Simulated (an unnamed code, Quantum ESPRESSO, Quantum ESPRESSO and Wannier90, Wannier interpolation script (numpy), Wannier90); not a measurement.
# 2H RuBr2 monolayer: anomalous Hall and Nernst conductivities from Wannier functions

Wanted: a Wannier model of 2H RuBr2 monolayer with spin–orbit coupling, checked against the run, and its Hall response.

Method: PBE with U = 1 eV on Ru, plane waves, spinors with spin–orbit coupling; Wannier interpolation, in Quantum ESPRESSO and Wannier90.

## (1) Set-up

The cell holds 3 atoms: 1 Ru and 2 Br. Cell: a = 3.389 Å, b = 3.389 Å, c = 16.450 Å, α = 90.0°, β = 90.0°, γ = 120.0°. own sheet built from covalent radii, 13 A of vacuum; start for a relaxation. Vacuum lies along c.

 

## (2) Coarse relaxation

The built sheet is only a guess, so atoms and in-plane cell are relaxed first, cheaply: no spin–orbit coupling and a coarse mesh. The height of the cell is held.

input.yaml reads:

```yaml
crystal:
  lattice:
    - [3.38884, 0.0, 0.0]
    - [-1.69442, 2.934822, 0.0]
    - [0.0, 0.0, 16.45]
  atoms:
    - { symbol: Ru, position: [0.0, 0.0, 0.5], spin: 2.0 }
    - { symbol: Br, position: [0.33333333, 0.66666667, 0.60471691] }
    - { symbol: Br, position: [0.33333333, 0.66666667, 0.39528309] }
magnetization:
  spin_polarized: true
kpoints:
  mp_grid: { grid: [6, 6, 1] }
scf:
  occupations: { method: fermi_dirac, width: 0.05 }
  max_iter: 100
hamiltonian:
  xc: pbe
  hubbard: { sites: [{ species: Ru, l: d, u_eff: 1.0 }] }
relax:
  adjacent_minimum: "off"
  f_tol: 0.05
  max_steps: 40
  cell: { fix: [c, alpha, beta] }
```

The run is started by

```
$ dft run input.yaml --threads 4 --pin off --max-ram 10240MiB --backend cpu --events-out ev --progress --plain --runs-dir out
```

Numbers of over 12 decimals in the logs are rounded to 6 here.

What it wrote:

```text
Ru: projections on atomic orbitals take those of the free atom [Ar 3d10] 4s2 4p6 4d7 5s1, of charge +0.00 (hamiltonian.pseudopotentials.projection_atoms); the dataset's partial waves leave at most 8.1e-6 of an orbital's norm unspanned inside its sphere
[...]
cell:  # Å, volume = 190.7583 Å³
    - [3.659261, 0, 0.0]
    - [-1.829631, 3.169013, 0.0]
    - [0.0, 0.0, 16.45]
  atoms:
    - { symbol: Ru, position: [3.7007434429898756e-17, 3.289549685743081e-17, 0.5] }
    - { symbol: Br, position: [0.333333, 0.666667, 0.605676] }
    - { symbol: Br, position: [0.333333, 0.666667, 0.394324] }
[key lines of the parts left out:]
SCF converged after 8 iterations
Magnetization: 3.9872 μB (16.9936 up, 13.0064 down)
Free energy (F): -11443.575655 eV
Fermi energy:    -0.478469 eV
P = ⅓ Tr σ = 0.0258 GPa (0.258 kbar)
```

Run time: 4.9 s. Hardware: 4 threads of Intel Xeon 6975P-C (Granite Rapids), shared host; peak memory 0.54 GiB; 16 s of CPU time.

Step by step:

| step | energy less that of the first step (eV) | largest force component (eV/Å) | pressure (GPa) | volume (Å³) |
| --- | --- | --- | --- | --- |
| 1 | 0.0000 | 1.1510 | 4.64 | 163.61 |
| 2 | -0.3311 | 0.3913 | -0.07 | 180.17 |
| 3 | -0.3830 | 0.1130 | 0.07 | 192.96 |
| 4 | -0.3860 | 0.0031 | 0.00 | 190.76 |
| 5* | -0.3888 | 0.0031 | 0.03 | 190.76 |

Relaxation steps marked * repeat the geometry before them on a plane-wave basis chosen anew for their cell, so energy and pressure can jump there.

Forces are held to the 12 operations that the run works with; a distortion that breaks them can't arise in this run.

| cell as run | before | after | change |
| --- | --- | --- | --- |
| a (Å) | 3.389 | 3.659 | +8.0 % |
| b (Å) | 3.389 | 3.659 | +8.0 % |

The atoms that moved most (Å, along periodic axes as changes of fractional coordinates times the final cell, across vacuum about the mean position):

| atom | dx | dy | dz | length |
| --- | --- | --- | --- | --- |
| Br2 | 0.000 | 0.000 | 0.016 | 0.016 |
| Br3 | 0.000 | 0.000 | -0.016 | 0.016 |

The relaxed structure:

```xyz
3
Lattice="3.6593 0.0000 0.0000 -1.8296 3.1690 0.0000 0.0000 0.0000 16.4500" Properties=species:S:1:pos:R:3
Ru    0.0000    0.0000    8.2250
Br    0.0000    2.1127    9.9634
Br    0.0000    2.1127    6.4866
```

## (3) Relaxation

A finer mesh and a tighter force limit carry the relaxation on; a new start also renews the basis for the changed cell.

input.yaml, the sections that differ from step 2:

```yaml
crystal:
  lattice:
    - [3.6592614975, 0.0, 0.0]
    - [-1.8296307488, 3.169013416, 0.0]
    - [0.0, 0.0, 16.45]
  atoms:
    - { symbol: Ru, position: [0.0, 0.0, 0.5], spin: 2.0 }
    - { symbol: Br, position: [0.3333333333, 0.6666666667, 0.605676106] }
    - { symbol: Br, position: [0.3333333333, 0.6666666667, 0.394323894] }
kpoints:
  mp_grid: { grid: [8, 8, 1] }
relax:
  adjacent_minimum: "off"
  f_tol: 0.01
  max_steps: 60
  cell: { fix: [c, alpha, beta] }
# magnetization, scf, hamiltonian: as in step 2
```

What it wrote:

```text
[...]
Crystal: 3 atoms, lattice volume = 190.758 Å³
Basis set: ecut = 420 eV, 3691 PW (Γ), exchange–correlation on 50×50×240 points (8 copies of the dense FFT grid, shifted against one another)
Bands: 20, of which v1, the nominal top of the filled ones, is band 15 counted from 1 (14 counted from 0)
Symmetry: 12 space group operations
[...]
--- Relaxed structure (2 steps of the walk, 2 accepted, 1 SCFs on fresh bases) ---
[...]
cell:  # Å, volume = 191.3227 Å³
    - [3.664671, 2.891017149593399e-11, 0.0]
    - [-1.832335, 3.173698, 0.0]
    - [0.0, 0.0, 16.45]
  atoms:
    - { symbol: Ru, position: [0.0, -2.8783559898885975e-17, 0.5] }
    - { symbol: Br, position: [0.333333, 0.666667, 0.605520] }
    - { symbol: Br, position: [0.333333, 0.666667, 0.394480] }
[key lines of the parts left out:]
SCF converged after 8 iterations
Magnetization: 3.9943 μB (16.9971 up, 13.0029 down)
Free energy (F): -11443.577089 eV
Fermi energy:    -0.462443 eV
P = ⅓ Tr σ = 0.0129 GPa (0.129 kbar)
```

Wall time 4.7 s (4 threads); peak memory 0.56 GiB; 16 s of CPU time.

Relaxation path:

| step | energy less that of the first step (eV) | largest force component (eV/Å) | pressure (GPa) | volume (Å³) |
| --- | --- | --- | --- | --- |
| 1 | 0.0000 | 0.0008 | 0.04 | 190.76 |
| 2 | -0.0001 | 0.0058 | 0.01 | 191.32 |
| 3* | -0.0001 | 0.0058 | 0.01 | 191.32 |

Relaxation steps marked * repeat the geometry before them on a plane-wave basis chosen anew for their cell, so energy and pressure can jump there.

Forces are held to the 12 operations that the run works with; a distortion that breaks them can't arise in this run.

| cell as run | before | after | change |
| --- | --- | --- | --- |
| a (Å) | 3.659 | 3.665 | +0.1 % |
| b (Å) | 3.659 | 3.665 | +0.1 % |

The relaxed structure:

```cif
data_structure
_symmetry_space_group_name_H-M 'P 1'
_symmetry_Int_Tables_number 1
_cell_length_a 3.6647
_cell_length_b 3.6647
_cell_length_c 16.4500
_cell_angle_alpha 90.000
_cell_angle_beta 90.000
_cell_angle_gamma 120.000
_cell_volume 191.32
loop_
_atom_site_label
_atom_site_type_symbol
_atom_site_fract_x
_atom_site_fract_y
_atom_site_fract_z
_atom_site_occupancy
Ru1 Ru 0.00000 0.00000 0.50000 1
Br2 Br 0.33333 0.66667 0.60552 1
Br3 Br 0.33333 0.66667 0.39448 1
```

The relaxations use PAW potentials, the runs below norm-conserving ones.

## (4) The state with spin–orbit coupling

Without spin–orbit coupling the anomalous Hall conductivity of a collinear magnet vanishes, so the run uses two-component states. It also sets the energy scale for the windows of the Wannier step. With the coupling on, the direction of the moments lowers the symmetry and decides which components may be finite.

Starting order: parallel moments, majority spin along (0.00, 0.00, 1.00).

scf.in reads:

```
&control
  calculation = 'scf', prefix = 'w', outdir = './tmp', pseudo_dir = './pseudo'
/
&system
  ibrav = 0, nat = 3, ntyp = 2
  ecutwfc = 85
  occupations = 'smearing', smearing = 'fd', degauss = 0.003675
  nbnd = 39
  noncolin = .true., lspinorb = .true.
  starting_magnetization(1) = 0.188, angle1(1) = 0.0000, angle2(1) = 0.0000
/
&electrons
  conv_thr = 1e-09, mixing_beta = 0.4, mixing_mode = 'TF', electron_maxstep = 100
/
CELL_PARAMETERS angstrom
 3.66467080 0.00000000 0.00000000
 -1.83233540 3.17369801 0.00000000
 0.00000000 0.00000000 16.45000000
ATOMIC_SPECIES
 Ru 1.0 Ru.upf
 Br 1.0 Br.upf
ATOMIC_POSITIONS crystal
 Ru 0.00000000 -0.00000000 0.50000000
 Br 0.33333333 0.66666667 0.60552017
 Br 0.33333333 0.66666667 0.39447983
K_POINTS automatic
 7 7 1 0 0 0
HUBBARD ortho-atomic
 U Ru-4d 1.0
```

The run is started by

```
$ OMP_NUM_THREADS=1 mpirun -n 4 pw.x -nk 4 -in scf.in > scf.out
```

What it wrote:

```text
[excerpt: banner, timings and solver notes left out]
Program PWSCF v.7.5 starts
     bravais-lattice index     =            0
     lattice parameter (alat)  =       6.9252  a.u.
     unit-cell volume          =    1291.1095 (a.u.)^3
     number of atoms/cell      =            3
     number of atomic types    =            2
     number of electrons       =        30.00
     number of Kohn-Sham states=           39
     kinetic-energy cutoff     =      85.0000  Ry
     charge density cutoff     =     340.0000  Ry
     scf convergence threshold =      1.0E-09
     mixing beta               =       0.4000
     number of iterations used =            8  TF        mixing
     Exchange-correlation= PBE
                           (   1   4   3   4   0   0   0)
     Noncollinear calculation with spin-orbit
     Hubbard projectors: ortho-atomic
     Hubbard parameters of DFT+U (Dudarev formulation) in eV:
     U(Ru-4d) =  1.0000
     Internal variables: lda_plus_u =T, lda_plus_u_kind = 0
     Internal variables: orbital_resolved =F, hub_pot_fix =F, apply_U = F
     celldm(1)=   6.925224  celldm(2)=   0.000000  celldm(3)=   0.000000
     celldm(4)=   0.000000  celldm(5)=   0.000000  celldm(6)=   0.000000
     crystal axes: (cart. coord. in units of alat)
               a(1) = (   1.000000   0.000000   0.000000 )
               a(2) = (  -0.500000   0.866025   0.000000 )
               a(3) = (   0.000000   0.000000   4.488807 )
     reciprocal axes: (cart. coord. in units 2 pi/alat)
               b(1) = (  1.000000  0.577350 -0.000000 )
               b(2) = (  0.000000  1.154701  0.000000 )
               b(3) = (  0.000000 -0.000000  0.222776 )
     PseudoPot. # 1 for Ru read from file:
     ./pseudo/Ru.upf
     Pseudo is Norm-conserving + core correction, Zval = 16.0
     Generated using ONCVPSP code by D. R. Hamann
     PseudoPot. # 2 for Br read from file:
     ./pseudo/Br.upf
     Pseudo is Norm-conserving + core correction, Zval =  7.0
     Generated using ONCVPSP code by D. R. Hamann
     atomic species   valence    mass     pseudopotential
     Ru               16.00     1.00000     Ru( 1.00)
     Br                7.00     1.00000     Br( 1.00)
     12 Sym. Ops. (no inversion) found
   Cartesian axes
     site n.     atom                  positions (alat units)
         1        Ru     tau(   1) = (   0.0000000   0.0000000   2.2444035  )
[... cut ...]
    -2.8972  -2.1856  -1.8474  -1.3369  -1.1428  -0.7054   0.1714   0.2441
     1.0088   1.4029   3.9240   4.6769   5.2881   5.6899   6.4598
          k =-0.1429 0.5774 0.0000 ( 17112 PWs)   bands (ev):
   -74.2228 -71.9034 -46.1467 -45.3558 -43.3214 -41.9496 -41.2653 -40.8494
   -15.5524 -15.3661 -15.1963 -14.9768  -5.8680  -5.6933  -5.3681  -5.2389
    -4.7095  -4.6973  -4.4895  -3.8414  -3.8403  -3.6774  -3.4439  -3.3150
    -2.9697  -2.3480  -1.8883  -1.0575  -0.9414  -0.7658   0.0676   0.3723
     1.2647   1.4051   3.5859   4.2700   5.1224   5.6803   6.8527
          k =-0.2857 0.4949 0.0000 ( 17106 PWs)   bands (ev):
   -74.2226 -71.9034 -46.1474 -45.3558 -43.3219 -41.9498 -41.2653 -40.8507
   -15.5303 -15.3488 -15.1695 -14.9581  -5.8199  -5.4764  -5.2083  -5.0587
    -4.5772  -4.5300  -4.4944  -4.4720  -3.9972  -3.9296  -3.8664  -3.5787
    -2.9915  -2.3913  -1.6582  -1.1820  -0.8475  -0.7259  -0.1500   0.5280
     1.1465   1.4773   4.0429   4.7097   4.9704   5.5410   6.9385
     the Fermi energy is    -0.4060 ev
!    total energy              =    -264.99077146 Ry
     estimated scf accuracy    <          3.8E-10 Ry
     smearing contrib. (-TS)   =      -0.00007038 Ry
     internal energy E=F+TS    =    -264.99070108 Ry
     The total energy is F=E-TS. E is the sum of the following terms:
     one-electron contribution =    -841.82331047 Ry
     hartree contribution      =     422.84110925 Ry
     xc contribution           =     -54.80017986 Ry
     ewald contribution        =     208.75069339 Ry
     Hubbard energy            =       0.04098660 Ry
     total magnetization       =     0.00     0.00     3.95 Bohr mag/cell
     absolute magnetization    =     3.97 Bohr mag/cell
     convergence has been achieved in  22 iterations
     XML data file, charge density, pseudopotentials, collected wavefunctions
     Called by init_run:
     Called by electrons:
     Called by c_bands:
     Called by *egterg:
     Called by h_psi:
     General routines
     Parallel routines
     Hubbard U routines
=------------------------------------------------------------------------------=
   JOB DONE.
=------------------------------------------------------------------------------=
Note: The following floating-point exceptions are signalling: IEEE_UNDERFLOW_FLAG IEEE_DENORMAL
Note: The following floating-point exceptions are signalling: IEEE_UNDERFLOW_FLAG IEEE_DENORMAL
Note: The following floating-point exceptions are signalling: IEEE_UNDERFLOW_FLAG IEEE_DENORMAL
Note: The following floating-point exceptions are signalling: IEEE_UNDERFLOW_FLAG IEEE_DENORMAL
Note: The following floating-point exceptions are signalling: IEEE_UNDERFLOW_FLAG IEEE_DENORMAL
Note: The following floating-point exceptions are signalling: IEEE_UNDERFLOW_FLAG IEEE_DENORMAL
Note: The following floating-point exceptions are signalling: IEEE_UNDERFLOW_FLAG IEEE_DENORMAL
```

Numbers from this step:

| Property | Result |
| --- | --- |
| Fermi energy | -0.406 eV |
| magnetization | 0, 0, 3.95 μB |
| absolute magnetization | 3.97 μB |

Spin moment in the sphere by atom:

| atom | x (μB) | y (μB) | z (μB) | size |
| --- | --- | --- | --- | --- |
| Ru1 | 0.00 | 0.00 | 2.94 | 2.94 |
| Br2 | 0.00 | 0.00 | 0.30 | 0.30 |
| Br3 | 0.00 | 0.00 | 0.30 | 0.30 |

The run ends ferromagnetic, in the typed pattern.

## (5) Reference path

A path that lies mostly off the mesh serves as the test of the interpolation.

bands.in reads:

```
&control
  calculation = 'bands', prefix = 'w', outdir = './tmp', pseudo_dir = './pseudo', verbosity = 'low'
/
&system
  ibrav = 0, nat = 3, ntyp = 2
  ecutwfc = 85
  occupations = 'smearing', smearing = 'fd', degauss = 0.003675
  nbnd = 39
  noncolin = .true., lspinorb = .true.
  starting_magnetization(1) = 0.188, angle1(1) = 0.0000, angle2(1) = 0.0000
/
&electrons
  conv_thr = 1e-09, mixing_beta = 0.4, mixing_mode = 'TF', electron_maxstep = 100, diago_full_acc = .true.
/
CELL_PARAMETERS angstrom
 3.66467080 0.00000000 0.00000000
 -1.83233540 3.17369801 0.00000000
 0.00000000 0.00000000 16.45000000
ATOMIC_SPECIES
 Ru 1.0 Ru.upf
 Br 1.0 Br.upf
ATOMIC_POSITIONS crystal
 Ru 0.00000000 -0.00000000 0.50000000
 Br 0.33333333 0.66666667 0.60552017
 Br 0.33333333 0.66666667 0.39447983
K_POINTS crystal_b
4
 0.00000000 0.00000000 0.00000000 10
 0.50000000 0.00000000 0.00000000 10
 0.33333333 0.33333333 0.00000000 10
 0.00000000 0.00000000 0.00000000 10
HUBBARD ortho-atomic
 U Ru-4d 1.0
```

The run is started by

```
$ OMP_NUM_THREADS=1 mpirun -n 4 pw.x -nk 4 -in bands.in > bands.out
```

What it wrote:

```text
[excerpt: banner, timings and solver notes left out]
[banner, memory and clock lines left out]
     bravais-lattice index     =            0
     lattice parameter (alat)  =       6.9252  a.u.
     unit-cell volume          =    1291.1095 (a.u.)^3
     number of atoms/cell      =            3
     number of atomic types    =            2
     number of electrons       =        30.00
     number of Kohn-Sham states=           39
     kinetic-energy cutoff     =      85.0000  Ry
     charge density cutoff     =     340.0000  Ry
     Exchange-correlation= PBE
[...]
Hubbard U routines
Note: The following floating-point exceptions are signalling: IEEE_UNDERFLOW_FLAG IEEE_DENORMAL
Note: The following floating-point exceptions are signalling: IEEE_UNDERFLOW_FLAG IEEE_DENORMAL
Note: The following floating-point exceptions are signalling: IEEE_UNDERFLOW_FLAG IEEE_DENORMAL
Note: The following floating-point exceptions are signalling: IEEE_UNDERFLOW_FLAG IEEE_DENORMAL
Note: The following floating-point exceptions are signalling: IEEE_UNDERFLOW_FLAG IEEE_DENORMAL
Note: The following floating-point exceptions are signalling: IEEE_UNDERFLOW_FLAG IEEE_DENORMAL
Note: The following floating-point exceptions are signalling: IEEE_UNDERFLOW_FLAG IEEE_DENORMAL
```

## (6) Non-self-consistent run

This interface needs every point of a uniform mesh, without symmetry, and many empty states for the outer window.

nscf.in reads:

```
&control
  calculation = 'nscf', prefix = 'w', outdir = './tmp', pseudo_dir = './pseudo', verbosity = 'low'
/
&system
  ibrav = 0, nat = 3, ntyp = 2
  ecutwfc = 85
  occupations = 'smearing', smearing = 'fd', degauss = 0.003675
  nbnd = 102
  noncolin = .true., lspinorb = .true.
  starting_magnetization(1) = 0.188, angle1(1) = 0.0000, angle2(1) = 0.0000
  nosym = .true., noinv = .true.
/
&electrons
  conv_thr = 1e-09, mixing_beta = 0.4, mixing_mode = 'TF', electron_maxstep = 100, diago_full_acc = .true.
/
CELL_PARAMETERS angstrom
 3.66467080 0.00000000 0.00000000
 -1.83233540 3.17369801 0.00000000
 0.00000000 0.00000000 16.45000000
ATOMIC_SPECIES
 Ru 1.0 Ru.upf
 Br 1.0 Br.upf
ATOMIC_POSITIONS crystal
 Ru 0.00000000 -0.00000000 0.50000000
 Br 0.33333333 0.66666667 0.60552017
 Br 0.33333333 0.66666667 0.39447983
K_POINTS crystal
16
 0.0000000000 0.0000000000 0.0000000000 0.06250000
 0.0000000000 0.2500000000 0.0000000000 0.06250000
 0.0000000000 0.5000000000 0.0000000000 0.06250000
 ... (the rest of the uniform mesh)
HUBBARD ortho-atomic
 U Ru-4d 1.0
```

The run is started by

```
$ OMP_NUM_THREADS=1 mpirun -n 4 pw.x -nk 4 -in nscf.in > nscf.out
```

What it wrote:

```text
[excerpt: banner, timings and solver notes left out]
[banner, memory and clock lines left out]
     bravais-lattice index     =            0
     lattice parameter (alat)  =       6.9252  a.u.
     unit-cell volume          =    1291.1095 (a.u.)^3
     number of atoms/cell      =            3
     number of atomic types    =            2
     number of electrons       =        30.00
     number of Kohn-Sham states=          102
     kinetic-energy cutoff     =      85.0000  Ry
     charge density cutoff     =     340.0000  Ry
[...]
Note: The following floating-point exceptions are signalling: IEEE_UNDERFLOW_FLAG IEEE_DENORMAL
Note: The following floating-point exceptions are signalling: IEEE_UNDERFLOW_FLAG IEEE_DENORMAL
Note: The following floating-point exceptions are signalling: IEEE_UNDERFLOW_FLAG IEEE_DENORMAL
Note: The following floating-point exceptions are signalling: IEEE_UNDERFLOW_FLAG IEEE_DENORMAL
Note: The following floating-point exceptions are signalling: IEEE_UNDERFLOW_FLAG IEEE_DENORMAL
Note: The following floating-point exceptions are signalling: IEEE_UNDERFLOW_FLAG IEEE_DENORMAL
[key lines of the parts left out:]
the Fermi energy is    -0.3477 ev
```

## (7) Overlaps, projections and spin matrices

Overlaps between neighbouring points give spreads and the position operator; the spin matrices serve the spin current.

pw2wan.in reads:

```
&inputpp
  outdir = './tmp', prefix = 'w', seedname = 'w'
  write_mmn = .true., write_amn = .true., write_spn = .true., spn_formatted = .true.
/
```

The run is started by

```
$ OMP_NUM_THREADS=1 mpirun -n 4 pw2wannier90.x -in pw2wan.in > pw2wannier90.out
```

What it wrote:

```text
[excerpt: banner, timings and solver notes left out]
[banner, memory and clock lines left out]
     Reading nscf_save data
     ./tmp/w.save/
     IMPORTANT: XC functional enforced from input :
     Exchange-correlation= PBE
                           (   1   4   3   4   0   0   0)
     Any further DFT definition will be discarded
     Please, verify this is what you really want
     Reading collected, re-writing distributed wavefunctions
      Spin CASE ( non-collinear )
  Wannier mode is: standalone
  -----------------
  *** Reading nnkp
  -----------------
[...]
0.000000    0.000000    2.244404  2  1  1    1.000000
[... cut ...]
  *** Compute  A projections
  Number of local k points =       16
  AMN calculated
  ---------------
  *** Compute  M
  ---------------
  Number of local k points =       16
  MMN calculated
  ------------------
  *** Compute  Spin
  ------------------
  Number of local k points =       16
  SPIN calculated
  *** Orbital terms are not computed
  *** SHC terms are not computed
  ----------------
  *** Write bands
  ----------------
  *** Plot info is not printed
  *** Parity info is not printed
  ------------
  *** Stop pp
  ------------
     Internal routines:
     Internal routines:
```

(Part 1 of 3 ends here.)

[Logs and program files are shortened in this print: banners, set-up blocks, solver, clock and traceback lines can be left out without a mark of their own.]

[Logs are printed without paths, hosts, clocks, repeated set-up lines and the standing remarks that a program may print on its own settings, such as how far it seeks lower states.]

[Hosts, paths, dates, database ids (printed as entryN), source tags and the programs' standing remarks are cut or masked in the printed files.]

[Where a cell is said to come from a database of computed structures, the database is the Materials Project.]

[Lattice constants of own cells that a recipe calls measured were typed without a cited source.]
